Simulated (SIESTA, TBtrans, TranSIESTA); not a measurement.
# two W(110) faces with their outer planes 2.6 Å apart: electron transport, first of a series, part 2 of 4

Aim: the trend of the conductance over a series that starts from two W(110) faces with their outer planes 2.6 Å apart. The current runs along the third cell vector; the first and last atoms are layers of the leads.

SIESTA 5.4.2, TranSIESTA 5.4.2 and TBtrans 5.4.2; PBE, numerical atomic orbitals (DZP), PseudoDojo norm-conserving files converted to PSML; Green functions with half-infinite leads (the session's first sound run).

So far. Step 2 (Bulk run of the lead): SIESTA lists orbital radii in bohr. The longest on the lead's atoms, 6.68 bohr, is 3.54 Å, so two such orbitals overlap up to 7.07 Å; the nearest atoms of layers two apart are 11.35 Å apart. The projectors of the pseudopotentials let the Hamiltonian reach a little farther than the overlap. Step 3 (The junction at zero bias, case gap 2.6 Å): The open region is not held to a fixed charge; it ends 4.0e-4 electron over neutrality, which is small.

### 4. T(E) at 0 V, case gap 2.6 Å

This step: PBE, numerical atomic orbitals (DZP), PseudoDojo norm-conserving files converted to PSML; open system by non-equilibrium Green functions (TBtrans 5.4.2).

With the Hamiltonian fixed, the transmission follows on an energy grid along the real axis; no further self-consistency is needed.

Contents of TBT.fdf:

```
TS.Voltage 0 eV
%block TBT.k
  16 0 0 0.0
  0 18 0 0.0
  0 0 1 0.0
%endblock TBT.k
%block TBT.Contour.line
  from -1.02 eV to 1.02 eV
  delta 0.04 eV
  method mid-rule
%endblock TBT.Contour.line
TBT.T.Bulk true
TBT.DOS.Gf true
TBT.T.Eig 0
TBT.Elecs.Eta 0.0001 eV
%include DEV.fdf
```

Run with:

```
OMP_NUM_THREADS=1 mpirun -n 4 tbtrans TBT.fdf > s0.tbt0.out
```

Output:

```text
[set-up: chosen lines alone; mixer, timer, moment and ruler lines and repeats of a warning are left out throughout]
                           *  WELCOME TO TBtrans  *
reinit: Reading from file TBT.fdf
reinit: System Label: DEV
tbt: Number of transport k-points = 146
tbt: Electronic temperature (reference)             =  300.0000 K
tbt: No applied bias
tbt:           >> Electrodes <<
tbt: >> Left
tbt:   Chemical shift                               =    0.000000 eV
tbt:   Electronic temperature                       =  300.000000 K
tbt:   Electrode self-energy imaginary Eta          =  0.1000E-03 eV
tbt: >> Right
tbt:   Chemical shift                               =    0.000000 eV
tbt:   Electronic temperature                       =  300.000000 K
tbt:   Electrode self-energy imaginary Eta          =  0.1000E-03 eV
ts:              >> TBtrans contour <<
 Left principal cell is perfect!
 Right principal cell is perfect!
Region (4): [A]-device
  [ 5 -- 8 ]
  [ 1 -- 4 ]
  [ 5 -- 7 ]
  [ 9 -- 12 ]
  [ 6 -- 8 ]
Region (3): [TRI] device region
tbt: [memory] sum of electrode and sparse: 8.419 MB
tbt: Estimated file size of DEV.TBT.nc: 6.571 MB
[...]
Currents (ensure entire Fermi function window):
Left -> Right, V [V] / I [A]:  0.00000     V /  0.00000     A
Left -> Right, V [V] / P [W]:  0.00000     V /  0.00000     W
```

Wall time 52 s (4 MPI ranks of Intel Xeon Platinum 8375C at 2.90GHz (Ice Lake), shared host); peak memory 0.22 GiB.

This step gave:

```
transmission at the Fermi level : 0.6402
open channels of the lead       : 0.8950
conductance                     : 0.6469 G₀
conductance per area            : 7.01e14 S/m²
thermopower                     : -4.041 μV/K
```

One spin. Table of transmission by energy, zero at the Fermi level:

energy (eV), transmission and a bar from the least value:
```
   -1.000       0.68 #######
   -0.920       0.70 ########
   -0.880       0.71 #########
   -0.800       0.68 #######
   -0.720       0.64 #####
   -0.640       0.62 ####
   -0.600       0.61 ####
   -0.520       0.57 ##
   -0.440       0.56 #
   -0.360       0.55 
   -0.320       0.54 
   -0.240       0.56 #
   -0.160       0.59 ###
   -0.120       0.61 ####
   -0.040       0.63 #####
    0.000       0.64 #####
    0.040       0.67 #######
    0.120       0.69 ########
    0.160       0.71 #########
    0.240       0.73 ##########
    0.320       0.79 #############
    0.360       0.82 ###############
    0.440       0.93 #####################
    0.520       0.95 ######################
    0.600       0.97 ######################
    0.640       0.98 #######################
    0.720       1.02 #########################
    0.800       1.06 ###########################
    0.880       1.11 #############################
    0.920       1.12 ##############################
    1.000       1.11 ##############################
```

At the mean Fermi level; k in fractions of b1, b2. Transmission by k, the first 40 of 146 rows:

| k1 | k2 | weight | t |
| --- | --- | --- | --- |
| -0.4375 | -4.65e-17 | 0.006944 | 1.8 |
| -0.375 | -1.84e-17 | 0.006944 | 1.89e-10 |
| -0.3125 | -2.78e-17 | 0.006944 | 8.13e-12 |
| -0.25 | -1.85e-17 | 0.006944 | 3.63e-11 |
| -0.1875 | -9.18e-18 | 0.006944 | 0.4579 |
| -0.125 | -9.25e-18 | 0.006944 | 0.6998 |
| -0.0625 | -4.63e-18 | 0.006944 | 1.179 |
| 0 | 0 | 0.003472 | 1.249 |
| 0.5 | 3.70e-17 | 0.003472 | 1.92 |
| -0.4375 | 0.05556 | 0.006944 | 1.878 |
| -0.375 | 0.05556 | 0.006944 | 7.37e-10 |
| -0.3125 | 0.05556 | 0.006944 | 3.00e-11 |
| -0.25 | 0.05556 | 0.006944 | 1.80e-11 |
| -0.1875 | 0.05556 | 0.006944 | 8.28e-11 |
| -0.125 | 0.05556 | 0.006944 | 0.5455 |
| -0.0625 | 0.05556 | 0.006944 | 0.5867 |
| 0 | 0.05556 | 0.006944 | 0.4797 |
| 0.0625 | 0.05556 | 0.006944 | 1.219 |
| 0.125 | 0.05556 | 0.006944 | 0.6736 |
| 0.1875 | 0.05556 | 0.006944 | 0.8071 |
| 0.25 | 0.05556 | 0.006944 | 0.07321 |
| 0.3125 | 0.05556 | 0.006944 | 1.67e-10 |
| 0.375 | 0.05556 | 0.006944 | 1.30e-10 |
| 0.4375 | 0.05556 | 0.006944 | 2.11e-9 |
| 0.5 | 0.05556 | 0.006944 | 1.879 |
| -0.4375 | 0.1111 | 0.006944 | 3.48e-9 |
| -0.375 | 0.1111 | 0.006944 | 3.46e-10 |
| -0.3125 | 0.1111 | 0.006944 | 1.48e-10 |
| -0.25 | 0.1111 | 0.006944 | 9.03e-11 |
| -0.1875 | 0.1111 | 0.006944 | 2.61e-10 |
| -0.125 | 0.1111 | 0.006944 | 0.8964 |
| -0.0625 | 0.1111 | 0.006944 | 1.593 |
| 0 | 0.1111 | 0.006944 | 0.8498 |
| 0.0625 | 0.1111 | 0.006944 | 0.5791 |
| 0.125 | 0.1111 | 0.006944 | 0.6925 |
| 0.1875 | 0.1111 | 0.006944 | 0.8077 |
| 0.25 | 0.1111 | 0.006944 | 0.885 |
| 0.3125 | 0.1111 | 0.006944 | 0.5758 |
| 0.375 | 0.1111 | 0.006944 | 0.6823 |
| 0.4375 | 0.1111 | 0.006944 | 0.3886 |

Mulliken DOS an atom, one spin over height of the atomic layer and energy from the Fermi level.

Values in states/eV, 22 rows by 4 columns, each cell a mean:
```
0.415 0.436 0.436 0.415
0.413 0.403 0.403 0.413
0.417 0.471 0.471 0.417
0.360 0.376 0.376 0.360
0.360 0.376 0.376 0.360
0.317 0.338 0.338 0.317
0.348 0.432 0.432 0.348
0.292 0.449 0.449 0.292
0.243 0.314 0.314 0.243
0.237 0.273 0.273 0.237
0.219 0.249 0.249 0.219
0.249 0.261 0.261 0.249
0.182 0.188 0.188 0.182
0.210 0.235 0.235 0.210
0.125 0.153 0.153 0.125
0.123 0.157 0.157 0.123
0.139 0.180 0.180 0.139
0.150 0.188 0.188 0.150
0.152 0.186 0.186 0.152
0.169 0.206 0.206 0.169
0.174 0.215 0.215 0.174
0.165 0.194 0.194 0.165
```
Columns: height of the atomic layer (Å) from 10.1 to 17.2 (not evenly spaced); rows upwards: energy from the Fermi level (eV) from -1 to 1.

One spin. Open channels of the lead against energy, zero at the Fermi level:

energy (eV), open channels of the lead and a bar from the least value:
```
   -1.000       0.81 #####
   -0.920       0.85 ######
   -0.880       0.87 ######
   -0.800       0.85 ######
   -0.720       0.81 ####
   -0.640       0.78 ###
   -0.600       0.77 ###
   -0.520       0.72 ##
   -0.440       0.71 #
   -0.360       0.71 #
   -0.320       0.67 
   -0.240       0.74 ##
   -0.160       0.78 ###
   -0.120       0.84 #####
   -0.040       0.87 #######
    0.000       0.90 #######
    0.040       0.92 ########
    0.120       0.95 #########
    0.160       0.97 ##########
    0.240       0.96 ##########
    0.320       1.05 #############
    0.360       1.09 ##############
    0.440       1.32 #####################
    0.520       1.29 ####################
    0.600       1.36 #######################
    0.640       1.35 ######################
    0.720       1.42 #########################
    0.800       1.48 ###########################
    0.880       1.53 ############################
    0.920       1.53 ############################
    1.000       1.58 ##############################
```

One spin; device region. Density of states, device against energy, zero at the Fermi level; read off at these points:

energy (eV), density of states, device (states/eV) and a bar from the least value:
```
   -1.000       0.63 ##
   -0.960       0.80 #####
   -0.880       0.82 ######
   -0.840       0.75 ####
   -0.800       0.79 #####
   -0.720       0.71 ###
   -0.680       0.66 ##
   -0.640       0.63 ##
   -0.560       0.78 #####
   -0.520       0.59 #
   -0.440       0.56 #
   -0.400       0.54 
   -0.360       0.63 ##
   -0.280       0.55 
   -0.240       1.20 #############
   -0.200       0.70 ###
   -0.120       0.76 ####
   -0.080       0.82 ######
   -0.040       1.25 ##############
    0.000       0.88 #######
    0.040       0.95 ########
    0.080       0.95 ########
    0.120       0.99 #########
    0.200       1.00 #########
    0.240       1.16 ############
    0.280       1.22 #############
    0.360       2.07 ##############################
    0.400       1.56 ####################
    0.440       1.46 ##################
    0.520       1.28 ###############
    0.560       1.35 ################
    0.640       1.63 #####################
    0.680       1.39 #################
    0.720       1.51 ###################
    0.800       2.01 #############################
    0.840       1.60 #####################
    0.880       1.62 #####################
    0.960       1.73 #######################
    1.000       1.68 ######################
```

The conductance is 0.647 G0. By hand: With G0 = 2e²/h = 77.48 µS, G = 0.647 × 77.48 µS = 50.1 µS, a resistance of 20.0 kΩ a cell. Mott's formula S = −(π²k²T/3e) d ln T/dE has the factor 7.33 µV/K × eV at 300 K; T(−0.05 eV) = 0.6317 and T(+0.05 eV) = 0.6693 give a slope of 0.579 per eV and S ≈ -4.24 µV/K, against -4.04 from the full integral. Per area that is a resistance of 0.00143 Ω µm², or 0.397 fΩ m² once the contact resistance of the lead's 0.8964 channels (thermal mean) is taken off.

### 5. Self-consistent junction, 0 V, case gap 3.1 Å

This step: PBE, numerical atomic orbitals (DZP), PseudoDojo norm-conserving files converted to PSML; open system by non-equilibrium Green functions (TranSIESTA 5.4.2).

Changed here: gap 3.1 Å.

Contents of DEV.fdf:

```
SystemLabel DEV
NumberOfAtoms 12
NumberOfSpecies 1
%block ChemicalSpeciesLabel
  1 74 W
%endblock ChemicalSpeciesLabel
LatticeConstant 1.0 Ang
%block LatticeVectors
  3.180000 0.000000 0.000000
  1.590000 2.248600 0.000000
  0.000000 0.000000 27.834595
%endblock LatticeVectors
AtomicCoordinatesFormat Ang
%block AtomicCoordinatesAndAtomicSpecies
  0.000000 0.000000 1.124300 1
  1.590000 0.000000 3.372899 1
  0.000000 0.000000 5.621499 1
  1.590000 0.000000 7.870098 1
  0.000000 0.000000 10.118698 1
  1.590000 0.000000 12.367298 1
  0.000000 0.000000 15.467298 1
  1.590000 0.000000 17.715897 1
  0.000000 0.000000 19.964497 1
  1.590000 0.000000 22.213096 1
  0.000000 0.000000 24.461696 1
  1.590000 0.000000 26.710295 1
%endblock AtomicCoordinatesAndAtomicSpecies
XC.Functional GGA
XC.Authors PBE
PAO.BasisSize DZP
PAO.EnergyShift 0.01 Ry
PAO.SplitNorm 0.15
Mesh.Cutoff 300 Ry
ElectronicTemperature 300 K
Spin non-polarized
MaxSCFIterations 200
SCF.MustConverge true
SCF.DM.Tolerance 0.002
SCF.H.Tolerance 0.03 eV
TS.SCF.DM.Tolerance 0.0001
TS.SCF.H.Tolerance 2.205e-04 Ry
SCF.Mixer.Method Pulay
SCF.Mixer.Weight 0.05
SCF.Mixer.History 10
WriteMullikenPop 1
%block kgrid.MonkhorstPack
  8 0 0 0.0
  0 10 0 0.0
  0 0 2 0.0
%endblock kgrid.MonkhorstPack
%block TS.Elecs
  Left
  Right
%endblock TS.Elecs
%block TS.Elec.Left
  HS ELEC.TSHS
  DM-init bulk
  chemical-potential Left
  semi-inf-direction -A3
  electrode-position 1
  bulk true
  Eta 0.0001 eV
  Out-of-core true
  tbt.Out-of-core false
%endblock TS.Elec.Left
%block TS.Elec.Right
  HS ELEC.TSHS
  DM-init bulk
  chemical-potential Right
  semi-inf-direction +A3
  electrode-position end -1
  bulk true
  Eta 0.0001 eV
  Out-of-core true
  tbt.Out-of-core false
%endblock TS.Elec.Right
%block TS.ChemPots
  Left
  Right
%endblock TS.ChemPots
%block TS.ChemPot.Left
  mu V/2
  contour.eq
    begin
      C-Left
      T-Left
    end
%endblock TS.ChemPot.Left
%block TS.Contour.C-Left
  part circle
  from -100.0 eV + V/2 to -10 kT + V/2
  points 40
  method g-legendre
%endblock TS.Contour.C-Left
%block TS.Contour.T-Left
  part tail
  from prev to inf
  points 10
  method g-fermi
%endblock TS.Contour.T-Left
%block TS.ChemPot.Right
  mu -V/2
  contour.eq
    begin
      C-Right
      T-Right
    end
%endblock TS.ChemPot.Right
%block TS.Contour.C-Right
  part circle
  from -100.0 eV - V/2 to -10 kT - V/2
  points 40
  method g-legendre
%endblock TS.Contour.C-Right
%block TS.Contour.T-Right
  part tail
  from prev to inf
  points 10
  method g-fermi
%endblock TS.Contour.T-Right
TS.Elecs.Neglect.Principal true
TS.Contours.Eq.Pole 2.5 eV
%block TS.Contours.nEq
  neq
%endblock TS.Contours.nEq
%block TS.Contour.nEq.neq
  part line
  from -|V|/2 - 5 kT to |V|/2 + 5 kT
  delta 0.02 eV
  method mid-rule
%endblock TS.Contour.nEq.neq
Diag.ParallelOverK true
SaveElectrostaticPotential true
DM.UseSaveDM true
SolutionMethod transiesta
TS.Voltage 0 eV
TS.SCF.dQ.Converge false
TS.Contours.nEq.Eta 0.005 eV
```

Run with:

```
OMP_NUM_THREADS=1 mpirun -n 4 siesta DEV.fdf > s1.scf0.out
```

Output:

```text
[...]
initatomlists: Number of atoms, orbitals, and projectors:     12   228   384
siesta: k-grid: Number of k-points = 93
ts: Voltage                                         =    0.0000 Volts
Attempting to read DM, EDM from TSDE file... Failed...
Attempting to read DM from file... Failed...
InitMesh: MESH = 32 x 30 x 320 = 307200
[...]
iscf     Eharris(eV)        E_KS(eV)     FreeEng(eV)     dDmax    Ef(eV) dHmax(eV)
[...]
ts-scf:   14   -31877.401664   -31877.432547   -31877.432547  0.000478 -3.820968  0.125595
[...]
ts-scf:   16   -31877.505991   -31877.499241   -31877.499241  0.000044 -3.820968  0.003062
ts-q:    54.838    54.821     1.171    54.821     1.171  0.713E-03
ts-scf:   17   -31877.498231   -31877.498703   -31877.498703  0.000059 -3.820968  0.000561
[...]
SCF Convergence by DM+H criterion
max |DM_out - DM_in|         :     0.0000585374
max |H_out - H_in|      (eV) :     0.0005605378
     Q(TS) - Q(dev)          :     0.0007134808
SCF cycle converged after 17 iterations
Total charge                  [Q]  :    168.00071
Excess charge                [dQ]  :  7.13481E-04
siesta:         Total =  -24757.112318
siesta:         Fermi =      -3.820968
Job completed
```

Run time: 1.7 min. Hardware: 4 MPI ranks; peak memory 0.99 GiB.

The open region is not held to a fixed charge; it ends 7.1e-4 electron over neutrality, which is small. The largest force on an atom between the electrode layers and over 3 Å from them is 1.8 eV/Å, so this geometry lies well off its minimum at this level.

### 6. T(E) at 0 V, case gap 3.1 Å

This step: PBE, numerical atomic orbitals (DZP), PseudoDojo norm-conserving files converted to PSML; open system by non-equilibrium Green functions (TBtrans 5.4.2).

TBT.fdf is that of step 4.

Run with:

```
OMP_NUM_THREADS=1 mpirun -n 4 tbtrans TBT.fdf > s1.tbt0.out
```

Output:

```text
[set-up: chosen lines alone; mixer, timer, moment and ruler lines and repeats of a warning are left out throughout]
                           *  WELCOME TO TBtrans  *
reinit: Reading from file TBT.fdf
reinit: System Label: DEV
tbt: Number of transport k-points = 146
tbt: Electronic temperature (reference)             =  300.0000 K
tbt: No applied bias
tbt:           >> Electrodes <<
tbt: >> Left
tbt:   Chemical shift                               =    0.000000 eV
tbt:   Electronic temperature                       =  300.000000 K
[...]
tbt:   Chemical shift                               =    0.000000 eV
tbt:   Electronic temperature                       =  300.000000 K
tbt:   Electrode self-energy imaginary Eta          =  0.1000E-03 eV
ts:              >> TBtrans contour <<
 Left principal cell is perfect!
 Right principal cell is perfect!
Region (4): [A]-device
  [ 5 -- 8 ]
  [ 1 -- 4 ]
  [ 5 -- 7 ]
  [ 9 -- 12 ]
  [ 6 -- 8 ]
Region (3): [TRI] device region
tbt: [memory] sum of electrode and sparse: 8.334 MB
tbt: Estimated file size of DEV.TBT.nc: 6.571 MB
[...]
Currents (ensure entire Fermi function window):
Left -> Right, V [V] / I [A]:  0.00000     V /  0.00000     A
Left -> Right, V [V] / P [W]:  0.00000     V /  0.00000     W
```

Wall time 52 s (4 MPI ranks); peak memory 0.26 GiB.

One spin. Transmission against energy, zero at the Fermi level:

```
energy (eV)  transmission
     -1.000         0.400
     -0.960         0.404
     -0.880         0.417
     -0.840         0.404
     -0.800         0.396
     -0.720         0.377
     -0.680         0.371
     -0.640         0.358
     -0.560         0.332
     -0.520         0.323
     -0.440         0.309
     -0.400         0.308
     -0.360         0.305
     -0.280         0.312
     -0.240         0.315
     -0.200         0.320
     -0.120         0.349
     -0.080         0.360
     -0.040         0.349
      0.000         0.339
      0.040         0.336
      0.080         0.335
      0.120         0.354
      0.200         0.359
      0.240         0.367
      0.280         0.376
      0.360         0.422
      0.400         0.447
      0.440         0.472
      0.520         0.457
      0.560         0.474
      0.640         0.493
      0.680         0.513
      0.720         0.527
      0.800         0.558
      0.840         0.563
      0.880         0.570
      0.920         0.570
      0.960         0.570
      1.000         0.554
```

The conductance is 0.342 G0, 0.53 times that of the case gap 2.6 Å. Per area that is a resistance of 0.00270 Ω µm², or 1.67 fΩ m² once the contact resistance of the lead's 0.8964 channels (thermal mean) is taken off.

### 7. The junction at zero bias, case gap 3.6 Å

This step: PBE, numerical atomic orbitals (DZP), PseudoDojo norm-conserving files converted to PSML; open system by non-equilibrium Green functions (TranSIESTA 5.4.2).

Changed here: gap 3.6 Å.

Edit DEV.fdf of step 5 so:

```diff
@@ -10,3 +10,3 @@
   1.590000 2.248600 0.000000
-  0.000000 0.000000 27.834595
+  0.000000 0.000000 28.334595
 %endblock LatticeVectors
@@ -20,8 +20,8 @@
   1.590000 0.000000 12.367298 1
-  0.000000 0.000000 15.467298 1
-  1.590000 0.000000 17.715897 1
-  0.000000 0.000000 19.964497 1
-  1.590000 0.000000 22.213096 1
-  0.000000 0.000000 24.461696 1
-  1.590000 0.000000 26.710295 1
+  0.000000 0.000000 15.967298 1
+  1.590000 0.000000 18.215897 1
+  0.000000 0.000000 20.464497 1
+  1.590000 0.000000 22.713096 1
+  0.000000 0.000000 24.961696 1
+  1.590000 0.000000 27.210295 1
 %endblock AtomicCoordinatesAndAtomicSpecies
```

Run with:

```
OMP_NUM_THREADS=1 mpirun -n 4 siesta DEV.fdf > s2.scf0.out
```

Output:

```text
[...]
initatomlists: Number of atoms, orbitals, and projectors:     12   228   384
siesta: k-grid: Number of k-points = 93
ts: Voltage                                         =    0.0000 Volts
Attempting to read DM, EDM from TSDE file... Failed...
Attempting to read DM from file... Failed...
InitMesh: MESH = 32 x 30 x 320 = 307200
[...]
iscf     Eharris(eV)        E_KS(eV)     FreeEng(eV)     dDmax    Ef(eV) dHmax(eV)
[...]
ts-scf:   39   -31876.830308   -31876.829472   -31876.829472  0.000017 -3.802060  0.005125
[...]
ts-scf:   41   -31876.828185   -31876.828798   -31876.828798  0.000020 -3.802060  0.004264
ts-q:    54.848    54.821     1.166    54.821     1.166  0.144E-02
ts-scf:   42   -31876.821424   -31876.825129   -31876.825129  0.000054 -3.802060  0.002114
[...]
SCF Convergence by DM+H criterion
max |DM_out - DM_in|         :     0.0000541262
max |H_out - H_in|      (eV) :     0.0021142357
     Q(TS) - Q(dev)          :     0.0014411744
SCF cycle converged after 42 iterations
Total charge                  [Q]  :    168.00144
Excess charge                [dQ]  :  1.44117E-03
siesta:         Total =  -24756.438745
siesta:         Fermi =      -3.802060
Job completed
```

It took 2.9 min on 4 MPI ranks; peak memory 0.98 GiB.

The open region is not held to a fixed charge; it ends 0.0014 electron over neutrality, which is small.

(Part 2 of 4 ends here.)

[Logs are printed without paths, hosts, clocks, repeated set-up lines and the standing remarks that a program may print on its own settings, such as how far it seeks lower states.]

[Hosts, paths, dates, database ids (printed as entryN), source tags and the programs' standing remarks are cut or masked in the printed files.]

[The hand estimate by Mott's formula is printed only where it lies within 25 % of the full integral.]
